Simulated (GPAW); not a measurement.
An input for GPAW 26.7.0 (RbCl (honeycomb monolayer)):

```python
import json
import numpy as np
from gpaw.mpi import world
from gpaw.response.g0w0 import G0W0

gw = G0W0('full.gpw',
    filename='gw',
    kpts=[0, 2],
    bands=(6, 10),
    ecut=48,
    nbands=204,
    truncation='2D',
    integrate_gamma='sphere',
    q0_correction=True,
    frequencies={'type': 'nonlinear', 'domega0': 0.15, 'omega2': 15.0},
    eta=0.1,
    nblocksmax=True)
gw.calculate()
res = {mode: {k: v for k, v in r.items() if k != 'sigma_eskwn'}
       for mode, r in gw.all_results.items()}

if world.rank == 0:
    with open('result.json', 'w') as f:
        json.dump(res, f, default=lambda x: x.tolist())
```

```sh
mpirun -n 4 gpaw python run.py
```

The stored states that it reads are on a 3×3×1 mesh. The cell holds 2 atoms: 1 Rb and 1 Cl. Its edges and angles: a = 5.232 Å, b = 5.232 Å, c = 11.400 Å, α = 90.0°, β = 90.0°, γ = 120.0°. Vacuum lies along c.

**Question.** Estimate wall time and host memory on 4 MPI ranks of Arm Neoverse V2, shared host.

It took 21 s; on shared hardware allow 10 s to 42 s. Peak host memory was 1.8 GiB.

The screening grows as filled bands × empty bands × pairs of k points, times the square of the screening basis for the matrix.

[Paths, hosts, dates, memory and timing lines, banners, echoed tables and standing remarks are left out of the program output.]

[Logs are printed without paths, hosts, clocks, repeated set-up lines and the standing remarks that a program may print on its own settings, such as how far it seeks lower states.]

[Runs of the session that timed out or met a known fault of the program may be left out.]

[Hosts, paths, dates, database ids (printed as entryN), source tags and the programs' standing remarks are cut or masked in the printed files.]
